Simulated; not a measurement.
# La on Al(100): change of the work function, part 2 of 5

How does La on the hollow site change the work function of Al(100) as the layer fills?

Plane-wave DFT, PBE, built-in PAW (the session's first sound run).

So far, work function, upper face (eV): step 2 (the clean slab) 4.32.

## (3) The covered slab, k-mesh 4×4×1, coverage 0.111 ML

System of this step: La/Al(100). The cell holds 37 atoms: 36 Al and 1 La. Its edges and angles: a = 8.591 Å, b = 8.591 Å, c = 26.992 Å, α = 90.0°, β = 90.0°, γ = 90.0°. Vacuum lies along c.

The clean slab as it ended is repeated in the plane and the adsorbate is set on one face; the cell's size fixes the coverage, and the k-mesh shrinks with it to keep the sampling density about even. Adsorbate and upper layers relax, since the dipole depends on the height.

The input, input.yaml:

```yaml
crystal:
  lattice:
    - [8.5913473914, 0.0, 0.0]
    - [0.0, 8.5913473914, 0.0]
    - [0.0, 0.0, 26.9917719218]
  atoms:
    - { symbol: Al, position: [0.1666666667, 0.1666666667, 0.3334349455] }
    - { symbol: Al, position: [0.0, 0.0, 0.4084578082] }
    - { symbol: Al, position: [0.1666666667, 0.1666666667, 0.4864399865] }
    - { symbol: Al, position: [0.0, 0.0, 0.563356959] }
    - { symbol: Al, position: [0.1666666667, 0.5, 0.3334349455] }
    - { symbol: Al, position: [0.0, 0.3333333333, 0.4084578082] }
    - { symbol: Al, position: [0.1666666667, 0.5, 0.4864399865] }
    - { symbol: Al, position: [0.0, 0.3333333333, 0.563356959] }
    - { symbol: Al, position: [0.1666666667, 0.8333333333, 0.3334349455] }
    - { symbol: Al, position: [0.0, 0.6666666667, 0.4084578082] }
    - { symbol: Al, position: [0.1666666667, 0.8333333333, 0.4864399865] }
    - { symbol: Al, position: [0.0, 0.6666666667, 0.563356959] }
    - { symbol: Al, position: [0.5, 0.1666666667, 0.3334349455] }
    - { symbol: Al, position: [0.3333333333, 0.0, 0.4084578082] }
    - { symbol: Al, position: [0.5, 0.1666666667, 0.4864399865] }
    - { symbol: Al, position: [0.3333333333, 0.0, 0.563356959] }
    - { symbol: Al, position: [0.5, 0.5, 0.3334349455] }
    - { symbol: Al, position: [0.3333333333, 0.3333333333, 0.4084578082] }
    - { symbol: Al, position: [0.5, 0.5, 0.4864399865] }
    - { symbol: Al, position: [0.3333333333, 0.3333333333, 0.563356959] }
    - { symbol: Al, position: [0.5, 0.8333333333, 0.3334349455] }
    - { symbol: Al, position: [0.3333333333, 0.6666666667, 0.4084578082] }
    - { symbol: Al, position: [0.5, 0.8333333333, 0.4864399865] }
    - { symbol: Al, position: [0.3333333333, 0.6666666667, 0.563356959] }
    - { symbol: Al, position: [0.8333333333, 0.1666666667, 0.3334349455] }
    - { symbol: Al, position: [0.6666666667, 0.0, 0.4084578082] }
    - { symbol: Al, position: [0.8333333333, 0.1666666667, 0.4864399865] }
    - { symbol: Al, position: [0.6666666667, 0.0, 0.563356959] }
    - { symbol: Al, position: [0.8333333333, 0.5, 0.3334349455] }
    - { symbol: Al, position: [0.6666666667, 0.3333333333, 0.4084578082] }
    - { symbol: Al, position: [0.8333333333, 0.5, 0.4864399865] }
    - { symbol: Al, position: [0.6666666667, 0.3333333333, 0.563356959] }
    - { symbol: Al, position: [0.8333333333, 0.8333333333, 0.3334349455] }
    - { symbol: Al, position: [0.6666666667, 0.6666666667, 0.4084578082] }
    - { symbol: Al, position: [0.8333333333, 0.8333333333, 0.4864399865] }
    - { symbol: Al, position: [0.6666666667, 0.6666666667, 0.563356959] }
    - { symbol: La, position: [0.1666666667, 0.1666666667, 0.6665650545] }
kpoints:
  mp_grid: { grid: [4, 4, 1] }
hamiltonian:
  xc: pbe
scf:
  occupations: { method: fermi_dirac, width: 0.1 }
  convergence: { dr2_threshold: 1.0e-08 }
efield:
  axis: 3
  dipole_correction: true
  ramp_position: 0.97
  ramp_width: 0.06
relax:
  f_tol: 0.02
  max_steps: 60
  constraints:
    - { sites: [0, 1, 4, 5, 8, 9, 12, 13, 16, 17, 20, 21, 24, 25, 28, 29, 32, 33] }
output:
  bader: true
  write_potential: true
  write_density: true
  volumetric_format: npy
```

Run with:

```
$ dft run input.yaml --threads 4 --pin off --max-ram 6144MiB --backend cpu --events-out ev --progress --plain --runs-dir out
```

Numbers of over 12 decimals in the logs are rounded to 6 here.

Output:

```text
[...]
Crystal: 37 atoms, lattice volume = 1992.296 Å³
Basis set: ecut = 420 eV, 38963 PW (Γ), exchange–correlation on 120×120×384 points (8 copies of the dense FFT grid, shifted against one another)
Bands: 97, of which v1, the nominal top of the filled ones, is band 60 counted from 1 (59 counted from 0)
Symmetry: 8 space group operations
[...]
k-points: 6 of 16
[...]
SCF iter   1: F=—  HF=-25590.878837 eV  |F-HF|=—  |Δ(HF+E_count)|=         —  Δρ=1.50e-3  dr2=4.16e-1  ethr=1.77e-3  p=0.723 e·Å  D=6.57e-2 V/Å  ΔV_dip=-1.77 eV  dr2_dipole=5.14e-2  V_vac-E_F(+/−)=2.36/4.13 eV  ⟨swp⟩=16.5  Hψ=4256  notcnv=0
[...]
SCF iter  12: F=-25590.869030 eV  HF=-25590.869030 eV  |F-HF|=7.08e-9  |Δ(HF+E_count)|=   4.72e-9  Δρ=4.62e-7  dr2=8.81e-9  ethr=8.40e-12  p=0.814 e·Å  D=7.40e-2 V/Å  ΔV_dip=-2.00 eV  dr2_dipole=1.09e-10  V_vac-E_F(+/−)=2.30/4.30 eV  ⟨swp⟩=11.5  Hψ=4158  notcnv=0
SCF 1 converged in 12 iterations: F = -25590.869030 eV  dr2 = 8.81e-9
[...]
relax step   1: F+E_penalty+E_count = -25590.86903025 eV  Δ(F+E_penalty+E_count) = +0.000e0 eV  max|allowed force component| = 2.195e0 eV/Å  Δτ_max = 0.0000 Å  (12 SCF iters, accepted)
[...]
SCF iter  10: F=-25591.275750 eV  HF=-25591.275750 eV  |F-HF|=4.16e-9  |Δ(HF+E_count)|=   5.36e-8  Δρ=3.14e-7  dr2=7.71e-9  ethr=8.40e-12  p=0.850 e·Å  D=7.72e-2 V/Å  ΔV_dip=-2.08 eV  dr2_dipole=4.33e-10  V_vac-E_F(+/−)=2.22/4.30 eV  ⟨swp⟩=10.2  Hψ=4527  notcnv=0
SCF 2 converged in 10 iterations: F = -25591.275750 eV  dr2 = 7.71e-9
relax step   2: F+E_penalty+E_count = -25591.27575008 eV  Δ(F+E_penalty+E_count) = -4.067e-1 eV  max|allowed force component| = 1.729e0 eV/Å  Δτ_max = 0.1949 Å  (10 SCF iters, accepted)
[...]
SCF iter  10: F=-25591.480480 eV  HF=-25591.480480 eV  |F-HF|=2.43e-9  |Δ(HF+E_count)|=   4.05e-8  Δρ=2.74e-7  dr2=5.55e-9  ethr=8.40e-12  p=0.843 e·Å  D=7.66e-2 V/Å  ΔV_dip=-2.07 eV  dr2_dipole=2.37e-10  V_vac-E_F(+/−)=2.25/4.31 eV  ⟨swp⟩=10.5  Hψ=4497  notcnv=0
SCF 3 converged in 10 iterations: F = -25591.480480 eV  dr2 = 5.55e-9
[...]
relax step   3: F+E_penalty+E_count = -25591.48048039 eV  Δ(F+E_penalty+E_count) = -2.047e-1 eV  max|allowed force component| = 1.427e0 eV/Å  Δτ_max = 0.2000 Å  (10 SCF iters, accepted)
[...]
relax step   4: F+E_penalty+E_count = -25591.66156643 eV  Δ(F+E_penalty+E_count) = -1.811e-1 eV  max|allowed force component| = 8.320e-2 eV/Å  Δτ_max = 0.1950 Å  (9 SCF iters, accepted)
[...]
relax step   5: F+E_penalty+E_count = -25591.69166393 eV  Δ(F+E_penalty+E_count) = -3.010e-2 eV  max|allowed force component| = 4.293e-2 eV/Å  Δτ_max = 0.1068 Å  (9 SCF iters, accepted)
SCF iter   1: F=—  HF=-25591.693028 eV  |F-HF|=—  |Δ(HF+E_count)|=         —  Δρ=2.60e-4  dr2=1.35e-2  ethr=2.01e-4  p=0.790 e·Å  D=7.17e-2 V/Å  ΔV_dip=-1.94 eV  dr2_dipole=2.61e-3  V_vac-E_F(+/−)=2.38/4.32 eV  ⟨swp⟩=2.7  Hψ=1174  notcnv=0
[...]
SCF iter   7: F=-25591.693641 eV  HF=-25591.693641 eV  |F-HF|=7.46e-9  |Δ(HF+E_count)|=   3.51e-8  Δρ=2.23e-7  dr2=2.29e-9  ethr=8.40e-12  p=0.786 e·Å  D=7.13e-2 V/Å  ΔV_dip=-1.93 eV  dr2_dipole=8.79e-11  V_vac-E_F(+/−)=2.39/4.32 eV  ⟨swp⟩=11.7  Hψ=3988  notcnv=0
SCF 6 converged in 7 iterations: F = -25591.693641 eV  dr2 = 2.29e-9
relax step   6: F+E_penalty+E_count = -25591.69364060 eV  Δ(F+E_penalty+E_count) = -1.977e-3 eV  max|allowed force component| = 4.100e-3 eV/Å  Δτ_max = 0.0288 Å  (7 SCF iters, accepted)
NSCF: frozen V_eff on 6 k-points
the band table was solved once a step of the walk had ended and its energy, with any forces and stress, was formed, with the checks that follow a solve (3486 applications of the Hamiltonian). They found nothing against the state; the energy, forces and stress were not computed again (output.eigenvalues in the input reference)
[...]
SCF converged after 7 iterations
Free energy (F): -25591.693641 eV
[...]
Internal energy: -25591.074644 eV  (E = F + TS)
E sigma→0 (E₀):  -25591.384142 eV
Entropy (-TS):   -0.618997 eV (-16.730 meV/atom)
Fermi energy:    0.324411 eV
Dipole field:    D = 0.071353 V/Å  (p = 0.785602 e·Å, saw-weighted, corrected)
Work function:   Φ+ = 2.3922 eV   Φ− = 4.3181 eV
[...]
--- Forces (eV/Å), atoms counted from 1 ---
  atom   1  Al    -0.00000000     0.00000000    -0.07071597
  atom   2  Al    -0.03598967    -0.03598967     0.09920369
  atom   3  Al     0.00000000     0.00000000    -0.00251524
  atom   4  Al    -0.00033470    -0.00033470     0.00017634
  atom   5  Al     0.00000000     0.02452990    -0.07109765
  atom   6  Al    -0.03598967     0.03598967     0.09920369
  atom   7  Al     0.00000000     0.00102741    -0.00336658
  atom   8  Al    -0.00033470     0.00033470     0.00017634
  atom   9  Al     0.00000000    -0.02452990    -0.07109765
  atom  10  Al    -0.01524501     0.00000000     0.08021601
  atom  11  Al     0.00000000    -0.00102741    -0.00336658
  atom  12  Al     0.00171333     0.00000000     0.00136500
  atom  13  Al     0.02452990     0.00000000    -0.07109765
  atom  14  Al     0.03598967    -0.03598967     0.09920369
  atom  15  Al     0.00102741     0.00000000    -0.00336658
  atom  16  Al     0.00033470    -0.00033470     0.00017634
  atom  17  Al     0.00361957     0.00361957    -0.09085046
  atom  18  Al     0.03598967     0.03598967     0.09920369
  atom  19  Al    -0.00410002    -0.00410002     0.00115219
  atom  20  Al     0.00033470     0.00033470     0.00017634
  atom  21  Al     0.00361957    -0.00361957    -0.09085046
  atom  22  Al     0.01524501     0.00000000     0.08021601
  atom  23  Al    -0.00410002     0.00410002     0.00115219
  atom  24  Al    -0.00171333     0.00000000     0.00136500
  atom  25  Al    -0.02452990     0.00000000    -0.07109765
  atom  26  Al     0.00000000    -0.01524501     0.08021601
  atom  27  Al    -0.00102741     0.00000000    -0.00336658
  atom  28  Al     0.00000000     0.00171333     0.00136500
  atom  29  Al    -0.00361957     0.00361957    -0.09085046
  atom  30  Al     0.00000000     0.01524501     0.08021601
  atom  31  Al     0.00410002    -0.00410002     0.00115219
  atom  32  Al     0.00000000    -0.00171333     0.00136500
  atom  33  Al    -0.00361957    -0.00361957    -0.09085046
  atom  34  Al     0.00000000     0.00000000     0.01045374
  atom  35  Al     0.00410002     0.00410002     0.00115219
  atom  36  Al    -0.00000000     0.00000000    -0.00221785
  atom  37  La    -0.00000000     0.00000000    -0.00219543
  max |Σ_I F_I| component: 3.47e-6 eV/Å
--- Band table (eV; the first three rows and the last of 6) ---
  k-point 0: bands = [... 56 lower, 0.0419, 0.1105, 0.1180, 0.1180, 0.1189, 0.1489, 0.2409, 0.2409, ... 33 higher]
  k-point 1: bands = [... 56 lower, 0.0406, 0.1989, 0.3265, 0.3400, 0.6621, 0.6908, 0.7012, 0.7481, ... 33 higher]
  k-point 2: bands = [... 56 lower, 0.0926, 0.1914, 0.3449, 0.3755, 0.5216, 0.6035, 0.8746, 1.0243, ... 33 higher]
  k-point 5: bands = [... 56 lower, 0.2526, 0.4512, 0.4604, 0.6539, 0.6752, 0.7731, 0.7731, 0.7897, ... 33 higher]
--- Relaxed structure (6 steps of the walk, 6 accepted, 0 SCFs on fresh bases) ---
  F+E_penalty+E_count = -25591.69364060 eV   max|allowed force component| = 4.100e-3 eV/Å
  atoms:
    - { symbol: Al, position: [0.166667, 0.166667, 0.3334349455] }
    - { symbol: Al, position: [1.6666659794015235e-11, 1.6666659794015235e-11, 0.4084578082] }
    - { symbol: Al, position: [0.166667, 0.166667, 0.484683] }
    - { symbol: Al, position: [-0.00501579, -0.00501579, 0.558108] }
    - { symbol: Al, position: [0.166667, 0.500000, 0.3334349455] }
    - { symbol: Al, position: [1.6666659794015235e-11, 0.333333, 0.4084578082] }
    - { symbol: Al, position: [0.166667, 0.500491, 0.483010] }
    - { symbol: Al, position: [-0.00501579, 0.338349, 0.558108] }
    - { symbol: Al, position: [0.166667, 0.833333, 0.3334349455] }
    - { symbol: Al, position: [1.6666659794015235e-11, 0.666667, 0.4084578082] }
    - { symbol: Al, position: [0.166667, 0.832842, 0.483010] }
    - { symbol: Al, position: [0.000603178, 0.666667, 0.559519] }
    - { symbol: Al, position: [0.500000, 0.166667, 0.3334349455] }
    - { symbol: Al, position: [0.333333, 1.6666659794015235e-11, 0.4084578082] }
    - { symbol: Al, position: [0.500491, 0.166667, 0.483010] }
    - { symbol: Al, position: [0.338349, -0.00501579, 0.558108] }
    - { symbol: Al, position: [0.500000, 0.500000, 0.3334349455] }
    - { symbol: Al, position: [0.333333, 0.333333, 0.4084578082] }
    - { symbol: Al, position: [0.500781, 0.500781, 0.483243] }
    - { symbol: Al, position: [0.338349, 0.338349, 0.558108] }
    - { symbol: Al, position: [0.500000, 0.833333, 0.3334349455] }
    - { symbol: Al, position: [0.333333, 0.666667, 0.4084578082] }
    - { symbol: Al, position: [0.500781, 0.832552, 0.483243] }
    - { symbol: Al, position: [0.332730, 0.666667, 0.559519] }
    - { symbol: Al, position: [0.833333, 0.166667, 0.3334349455] }
    - { symbol: Al, position: [0.666667, 1.6666659794015235e-11, 0.4084578082] }
    - { symbol: Al, position: [0.832842, 0.166667, 0.483010] }
    - { symbol: Al, position: [0.666667, 0.000603178, 0.559519] }
    - { symbol: Al, position: [0.833333, 0.500000, 0.3334349455] }
    - { symbol: Al, position: [0.666667, 0.333333, 0.4084578082] }
    - { symbol: Al, position: [0.832552, 0.500781, 0.483243] }
    - { symbol: Al, position: [0.666667, 0.332730, 0.559519] }
    - { symbol: Al, position: [0.833333, 0.833333, 0.3334349455] }
    - { symbol: Al, position: [0.666667, 0.666667, 0.4084578082] }
    - { symbol: Al, position: [0.832552, 0.832552, 0.483243] }
    - { symbol: Al, position: [0.666667, 0.666667, 0.559582] }
    - { symbol: La, position: [0.166667, 0.166667, 0.640586] }
--- Bader charges: 37 sites ---
  site symbol  charge [e]  shift [e]
     0     Al      0.0407     0.0000
     1     Al     -0.0182     0.0000
     2     Al     -0.0281     0.0000
     3     Al     -0.1322     0.0001
     4     Al      0.0209     0.0000
     5     Al     -0.0182     0.0000
     6     Al     -0.0523     0.0000
     7     Al     -0.1322     0.0001
     8     Al      0.0209     0.0000
     9     Al     -0.0091     0.0000
    10     Al     -0.0523     0.0000
    11     Al     -0.0398     0.0000
    12     Al      0.0209     0.0000
    13     Al     -0.0182     0.0000
    14     Al     -0.0523     0.0000
    15     Al     -0.1322     0.0001
    16     Al      0.0172     0.0000
    17     Al     -0.0182     0.0000
    18     Al     -0.0117     0.0000
    19     Al     -0.1322     0.0001
    20     Al      0.0172     0.0000
    21     Al     -0.0091     0.0000
    22     Al     -0.0118     0.0000
    23     Al     -0.0398     0.0000
    24     Al      0.0209     0.0000
    25     Al     -0.0091     0.0000
    26     Al     -0.0523     0.0000
    27     Al     -0.0398     0.0000
    28     Al      0.0172     0.0000
    29     Al     -0.0091     0.0000
    30     Al     -0.0117     0.0000
    31     Al     -0.0398     0.0000
    32     Al      0.0172     0.0000
    33     Al     -0.0176     0.0000
    34     Al     -0.0117     0.0000
    35     Al     -0.0083     0.0000
    36     La      0.9137     0.0000
  estimated error of the sums over rays = 4.8e-4 e
```

Elapsed: 10 min, on 4 threads of Arm Neoverse N1, shared host; peak memory 3.8 GiB.

The steps of the relaxation:

```csv
step,energy less that of the first step (eV),largest force component (eV/Å)
1,0.0000,2.1954
2,-0.4067,1.7286
3,-0.6114,1.4268
4,-0.7925,0.0832
5,-0.8226,0.0429
6,-0.8246,0.0041
```

The run keeps the 8 symmetry operations that it works with, so distortions that break them were not tested.

The atoms that moved most (Å):

```
atom      dx      dy      dz  length
La37   0.000   0.000  -0.701   0.701
 Al4  -0.043  -0.043  -0.142   0.154
Al16   0.043  -0.043  -0.142   0.154
 Al8  -0.043   0.043  -0.142   0.154
Al20   0.043   0.043  -0.142   0.154
Al24  -0.005   0.000  -0.104   0.104
Al32   0.000  -0.005  -0.104   0.104
Al28   0.000   0.005  -0.104   0.104
```

Final coordinates:

```xyz
37
Lattice="8.5913 0.0000 0.0000 0.0000 8.5913 0.0000 0.0000 0.0000 26.9918" Properties=species:S:1:pos:R:3
Al    1.4319    1.4319    9.0000
Al    0.0000    0.0000   11.0250
Al    1.4319    1.4319   13.0825
Al   -0.0431   -0.0431   15.0643
Al    1.4319    4.2957    9.0000
Al    0.0000    2.8638   11.0250
Al    1.4319    4.2999   13.0373
Al   -0.0431    2.9069   15.0643
Al    1.4319    7.1595    9.0000
Al    0.0000    5.7276   11.0250
Al    1.4319    7.1552   13.0373
Al    0.0052    5.7276   15.1024
Al    4.2957    1.4319    9.0000
Al    2.8638    0.0000   11.0250
Al    4.2999    1.4319   13.0373
Al    2.9069   -0.0431   15.0643
Al    4.2957    4.2957    9.0000
Al    2.8638    2.8638   11.0250
Al    4.3024    4.3024   13.0436
Al    2.9069    2.9069   15.0643
Al    4.2957    7.1595    9.0000
Al    2.8638    5.7276   11.0250
Al    4.3024    7.1527   13.0436
Al    2.8586    5.7276   15.1024
Al    7.1595    1.4319    9.0000
Al    5.7276    0.0000   11.0250
Al    7.1552    1.4319   13.0373
Al    5.7276    0.0052   15.1024
Al    7.1595    4.2957    9.0000
Al    5.7276    2.8638   11.0250
Al    7.1527    4.3024   13.0436
Al    5.7276    2.8586   15.1024
Al    7.1595    7.1595    9.0000
Al    5.7276    5.7276   11.0250
Al    7.1527    7.1527   13.0436
Al    5.7276    5.7276   15.1041
La    1.4319    1.4319   17.2905
```

This step gave:

- energy at zero smearing: -25591.3841 eV
- work function, upper face: 2.392 eV
- work function, lower face: 4.318 eV
- dipole along the normal: 0.7856 e·Å
- step between the vacuum levels: -1.926 eV

Running mean over 2.025 Å of the planar mean; the ramp of the sawtooth is left out. The electron's electrostatic potential energy less the Fermi level by z:

```csv
z (Å),electron's electrostatic potential energy less the Fermi level (eV)
4,4.32
5,4.31
6,4.25
7,3.52
8,-0.489
9,-4.16
10,-4.54
11,-4.55
12,-4.55
13,-4.53
14,-4.48
15,-4.24
16,-1.69
17,0.860
18,1.31
19,2.10
20,2.35
21,2.39
22,2.39
23,2.39
```

The relaxation took 6 steps and lowered the energy by 0.82 eV; the largest force on the free atoms ends at 0.0041 eV/Å.

The covered face has 2.39 eV, -1.92 eV against the clean one; the bare back face has moved by -0.01 eV, a measure of how thin the slab is.

(Part 2 of 5 ends here.)

[Logs are printed without paths, hosts, clocks, repeated set-up lines and the standing remarks that a program may print on its own settings, such as how far it seeks lower states.]

[Hosts, paths, dates, database ids (printed as entryN), source tags and the programs' standing remarks are cut or masked in the printed files.]

[Maps of the electrostatic potential energy from the program leave out the sawtooth potential of an applied field or a dipole correction, so their vacuum need not be flat; planar profiles and work functions include it.]
